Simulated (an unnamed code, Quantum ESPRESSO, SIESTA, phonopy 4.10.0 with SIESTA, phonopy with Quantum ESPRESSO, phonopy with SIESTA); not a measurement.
# TlSnH3 (Pm-3m): converging finite-displacement phonons, part 3 of 3

Wanted: convergence of finite-displacement phonons of TlSnH3 (Pm-3m).

Quantum ESPRESSO 7.5; DFT LDA, scalar-relativistic, plane waves, JTH PAW pseudopotentials (first level; the others are named where they enter).

So far, highest optical zone-centre mode (no LO-TO term) (cm⁻¹): step 5 (force constants by phonopy, Quantum ESPRESSO LDA (own cell)) 397; step 7 (from forces to phonons, energy shift 0.001 Ry) 351; step 10 (force constants by phonopy, energy shift 0.005 Ry) 287; step 13 (from forces to phonons, energy shift 0.01 Ry) 234; step 16 (force constants by phonopy, energy shift 0.02 Ry) 240.

The structure was built from a prototype and need not be the compound's stable phase.

**17. Side by side: Quantum ESPRESSO LDA JTH PAW 40 (own cell) and SIESTA LDA DZ, shift 0.02 Ry**

Modes are paired by rank here, not by symmetry.

Worked out from the results:

```yaml
root_mean_square_difference: 177.9 cm⁻¹
largest_difference: 266.4 cm⁻¹
```

Mode numbers are those of the first run; the acoustic modes at Γ are left out. Frequencies side by side, by row:

```
q (reciprocal lattice)  mode  Quantum ESPRESSO LDA JTH PAW 40 (own cell) (cm⁻¹)  SIESTA LDA DZ, shift 0.02 Ry (cm⁻¹)
                 0 0 0     1                                             -355.2                               -182.3
                 0 0 0     2                                             -355.2                               -182.3
                 0 0 0     3                                             -355.2                               -182.3
                 0 0 0     7                                              68.57                                103.8
                 0 0 0     8                                              68.57                                103.8
                 0 0 0     9                                              68.57                                103.8
                 0 0 0    10                                              371.7                                105.3
                 0 0 0    11                                              371.7                                105.3
                 0 0 0    12                                              371.7                                105.3
                 0 0 0    13                                              396.9                                240.3
                 0 0 0    14                                              396.9                                240.3
                 0 0 0    15                                              396.9                                240.3
```

The largest difference on the solved modes is 266.4 cm⁻¹, 67 % of the first level's highest frequency, between 372 and 105 cm⁻¹ as paired by rank.

**18. Forces on displaced atoms, energy shift 0.05 Ry**

The input, forces.py:

```python
import os
import numpy as np
from ase.io import read, write
from ase.units import Rydberg
from ase.calculators.siesta import Siesta
from ase.calculators.siesta.parameters import Species
from glob import glob

def calculator(label):
    return Siesta(label='siesta', directory=label, command='mpirun -n 4 siesta < PREFIX.fdf > PREFIX.out', xc='PW92', basis_set='DZ',
                  energy_shift=0.05 * Rydberg, mesh_cutoff=800 * Rydberg, spin='non-polarized', pseudo_path=os.path.abspath('pseudo'), symlink_pseudos=True,
                  species=[Species(symbol=e, basis_set='DZ', pseudopotential=e + '.psml') for e in ['Tl', 'Sn', 'H']],
                  fdf_arguments={'kgrid.MonkhorstPack': ['10 0 0 0.0', '0 10 0 0.0', '0 0 10 0.0'], 'SCF.DM.Tolerance': 1e-6, 'MaxSCFIterations': 200, 'SCF.MustConverge': True,
                                 'ElectronicTemperature': '0.1 eV', 'SCF.Mixer.Weight': 0.2, 'SCF.Mixer.History': 8, 'Diag.ParallelOverK': True,
                                 'Grid.CellSampling': ['0.5 0.5 0.0', '0.5 0.0 0.5', '0.0 0.5 0.5']})

forces = []
for name in sorted(glob('POSCAR-*')):
    atoms = read(name, format='vasp')
    atoms.calc = calculator(name.replace('POSCAR', 'disp'))
    forces.append(atoms.get_forces())
    print(name, 'energy', round(atoms.get_potential_energy(), 6), 'eV  largest force', round(float(abs(forces[-1]).max()), 5), 'eV/A', flush=True)
np.save('forces.npy', np.array(forces))
```

The input, POSCAR:

```
Tl Sn H 
 1.0000000000000000
     4.1192020999999981    0.0000000000000000    0.0000000000000000
     0.0000000000000000    4.1192020999999981    0.0000000000000000
     0.0000000000000000    0.0000000000000000    4.1192020999999981
 Tl  Sn  H  
   1   1   3
Direct
  0.0000000000000000  0.0000000000000000  0.0000000000000000
  0.5000000000000000  0.5000000000000000  0.5000000000000000
  0.5000000000000000  0.5000000000000000  0.0000000000000000
  0.5000000000000000  0.0000000000000000  0.5000000000000000
  0.0000000000000000  0.5000000000000000  0.5000000000000000
```

The input, displace.py:

```python
import phonopy
from phonopy.interface.calculator import read_crystal_structure, write_supercells_with_displacements

cell, info = read_crystal_structure('POSCAR', interface_mode='vasp')
ph = phonopy.Phonopy(cell, supercell_matrix=[1, 1, 1], primitive_matrix='P')
ph.generate_displacements(distance=0.02)
write_supercells_with_displacements('vasp', ph.supercell, ph.supercells_with_displacements)
ph.save('phonopy_disp.yaml')
print(len(ph.supercells_with_displacements), 'displaced supercells of', len(ph.supercell), 'atoms')
```

The run is started by

```sh
> python displace.py
> python forces.py
```

Output:

```text
POSCAR-001 energy -3818.477499 eV  largest force 0.04987 eV/A
POSCAR-002 energy -3818.47728 eV  largest force 0.06074 eV/A
POSCAR-003 energy -3818.477908 eV  largest force 0.00424 eV/A
```

The largest force components lie between 0.0042 and 0.061 eV/Å; forces this small want a tight SCF.

**19. Force constants by phonopy, energy shift 0.05 Ry**

The input, phonons.py:

```python
import numpy as np
import phonopy

ph = phonopy.load('phonopy_disp.yaml', produce_fc=False, is_nac=False)
f = np.load('forces.npy')
ph.forces = f - f.mean(axis=1, keepdims=True)
ph.produce_force_constants()
ph.symmetrize_force_constants()
ph.run_qpoints([[0, 0, 0]])
print('THz', np.round(ph.qpoints.frequencies[0], 3))
ph.set_irreps([0, 0, 0], degeneracy_tolerance=0.05)
ph.show_irreps()
```

The run is started by

```sh
> python phonons.py
```

Output:

```text
THz [-9.622 -9.622 -9.622 -5.032 -5.032 -5.032 -0.    -0.     0.     3.029
  3.029  3.029  8.203  8.203  8.203]

-------------------------------
  Irreducible representations
-------------------------------
q-point: [0. 0. 0.]
Point group: m-3m
Point group at q-point: m-3m

Original rotation matrices:

     1         2         3         4         5         6
 --------  --------  --------  --------  --------  --------
  1  0  0  -1  0  0   0 -1  0   0  1  0  -1  0  0   1  0  0
  0  1  0   0 -1  0   1  0  0  -1  0  0   0 -1  0   0  1  0
  0  0  1   0  0 -1   0  0  1   0  0 -1   0  0  1   0  0 -1

     7         8         9        10        11        12
 --------  --------  --------  --------  --------  --------
[...]
13        14        15        16        17        18
 --------  --------  --------  --------  --------  --------
[...]
37        38        39        40        41        42
[...]
43        44        45        46        47        48
[...]
Transformation matrix:

 1.000  0.000  0.000
 0.000  1.000  0.000
[...]
C2        sgd       C3        S6        C4        S4
[...]
C3        S6        C2        sgd       C3        S6
[...]
C4        S4        C3        S6        C4        S4
[...]
C3        S6        C2        sgd       C3        S6
 --------  --------  --------  --------  --------  --------
[...]
C2        sgd       C3        S6        C4        S4
 --------  --------  --------  --------  --------  --------
[...]
0  0 -1   0  0  1   0  0 -1   0  0  1   0  0 -1   0  0  1
  0 -1  0   0  1  0  -1  0  0   1  0  0   0  1  0   0 -1  0

Character table:

  1 (  -9.622): T2u
    ( 3,   0.0) ( 3, 180.0) ( 1, 180.0) ( 1,   0.0) ( 1, 180.0) ( 1,   0.0)
    ( 1, 180.0) ( 1,   0.0) ( 1, 180.0) ( 1,   0.0) ( 1,   0.0) ( 1, 180.0)
    ( 1, 180.0) ( 1,   0.0) ( 1,   0.0) ( 1, 180.0) ( 0,   0.0) ( 0,   0.0)
[...]
4 (  -5.032): T1u
[...]
7 (  -0.000): T1u
[...]
10 (   3.029): T1u
[...]
13 (   8.203): T1u
[...]
( 0,   0.0) ( 0,   0.0) ( 1, 180.0) ( 1,   0.0) ( 0,   0.0) ( 0,   0.0)
    ( 1, 180.0) ( 1,   0.0) ( 0,   0.0) ( 0,   0.0) ( 1,   0.0) ( 1, 180.0)
```

The highest optical mode goes from 397 cm⁻¹ in the first run to 274 cm⁻¹ in the same cell.

**20. The two compared: Quantum ESPRESSO LDA JTH PAW 40 (own cell) and SIESTA LDA DZ, shift 0.05 Ry**

Numbers from this step:

* root-mean-square difference: 374.5 cm⁻¹
* largest difference: 717.9 cm⁻¹

Optical modes, paired by symmetry label. Frequencies side by side, by row:

```csv
q (reciprocal lattice),mode,Quantum ESPRESSO LDA JTH PAW 40 (own cell) (cm⁻¹),"SIESTA LDA DZ, shift 0.05 Ry (cm⁻¹)"
0 0 0,1,-355.2,-167.9
0 0 0,2,-355.2,-167.9
0 0 0,3,-355.2,-167.9
0 0 0,7,68.57,101
0 0 0,8,68.57,101
0 0 0,9,68.57,101
0 0 0,10,371.7,273.6
0 0 0,11,371.7,273.6
0 0 0,12,371.7,273.6
0 0 0,13,396.9,-321
0 0 0,14,396.9,-321
0 0 0,15,396.9,-321
```

The largest difference on the solved modes is 717.9 cm⁻¹, 181 % of the first level's highest frequency, on a mode that goes from 397 to 321i cm⁻¹.

**21. All levels side by side**

Results are set side by side.

Optical modes at the zone centre, no LO-TO term. Levels:

| level | volume (Å³/atom) | highest (cm⁻¹) | median (cm⁻¹) | lowest optical (cm⁻¹) | imaginary modes |
| --- | --- | --- | --- | --- | --- |
| Quantum ESPRESSO LDA JTH PAW 40 (own cell) | 13.98 | 396.9 | 220.1 | -355.2 | 3 |
| SIESTA LDA DZ, shift 0.001 Ry | 13.98 | 350.8 | 180.5 | -333.1 | 3 |
| SIESTA LDA DZ, shift 0.005 Ry | 13.98 | 286.9 | 145.5 | -300 | 3 |
| SIESTA LDA DZ, shift 0.01 Ry | 13.98 | 233.9 | 90.1 | -239.8 | 3 |
| SIESTA LDA DZ, shift 0.02 Ry | 13.98 | 240.3 | 104.6 | -182.3 | 3 |
| SIESTA LDA DZ, shift 0.05 Ry | 13.98 | 273.6 | -33.4 | -321 | 6 |

The highest mode spans 233.9 to 396.9 cm⁻¹ over the rows.

**22. Results**

```yaml
space_group_after_relaxation: Pm-3m
highest_and_lowest_optical_mode_quantum_espresso_lda_jth_paw_40_own_cell: 397 and -355 cm⁻¹
highest_and_lowest_optical_mode_siesta_lda_dz_shift_0p001_ry: 351 and -333 cm⁻¹
highest_and_lowest_optical_mode_siesta_lda_dz_shift_0p005_ry: 287 and -300 cm⁻¹
highest_and_lowest_optical_mode_siesta_lda_dz_shift_0p01_ry: 234 and -240 cm⁻¹
highest_and_lowest_optical_mode_siesta_lda_dz_shift_0p02_ry: 240 and -182 cm⁻¹
highest_and_lowest_optical_mode_siesta_lda_dz_shift_0p05_ry: 274 and -321 cm⁻¹
highest_optical_zone_centre_mode_no_lo_to_term_first_level: 396.9 cm⁻¹
```

**Reading.** No other member holds the modes within 4 cm⁻¹ of shift 0.001 Ry; the nearest moves one by 67.7 cm⁻¹, so the series doesn't show convergence. Against the plane-wave reference shift 0.001 Ry misses by 15 % of its highest frequency (root mean square), an offset that the series doesn't resolve (program, basis, potentials). With Quantum ESPRESSO LDA the optical modes of TlSnH3 at the zone centre run from 355i to 397 cm⁻¹, so the structure is a saddle point at this level. Every level has imaginary modes at the zone centre, so this structure is a saddle point. All members share one cell. These are harmonic frequencies at zero temperature: anharmonic shifts and linewidths and thermal expansion are left out. Spin-orbit coupling is left out, which can matter for the heavy elements here. In a metal the frequencies hang on the k mesh and the smearing, most of all near Kohn anomalies. The unnamed code's run uses PAW files made for PBE under another functional. The structure is a hypothetical one, built on a prototype. The electrons are smeared by 0.1 eV in the forces, which acts like an electron temperature; in a metal or semimetal, modes can move by several per cent with it and with the k mesh.

[Host names and launcher messages were left out of these logs when they were recorded.]

[Logs are printed without paths, hosts, clocks, repeated set-up lines and the standing remarks that a program may print on its own settings, such as how far it seeks lower states.]

[Hosts, paths, dates, database ids (printed as entryN), source tags and the programs' standing remarks are cut or masked in the printed files.]
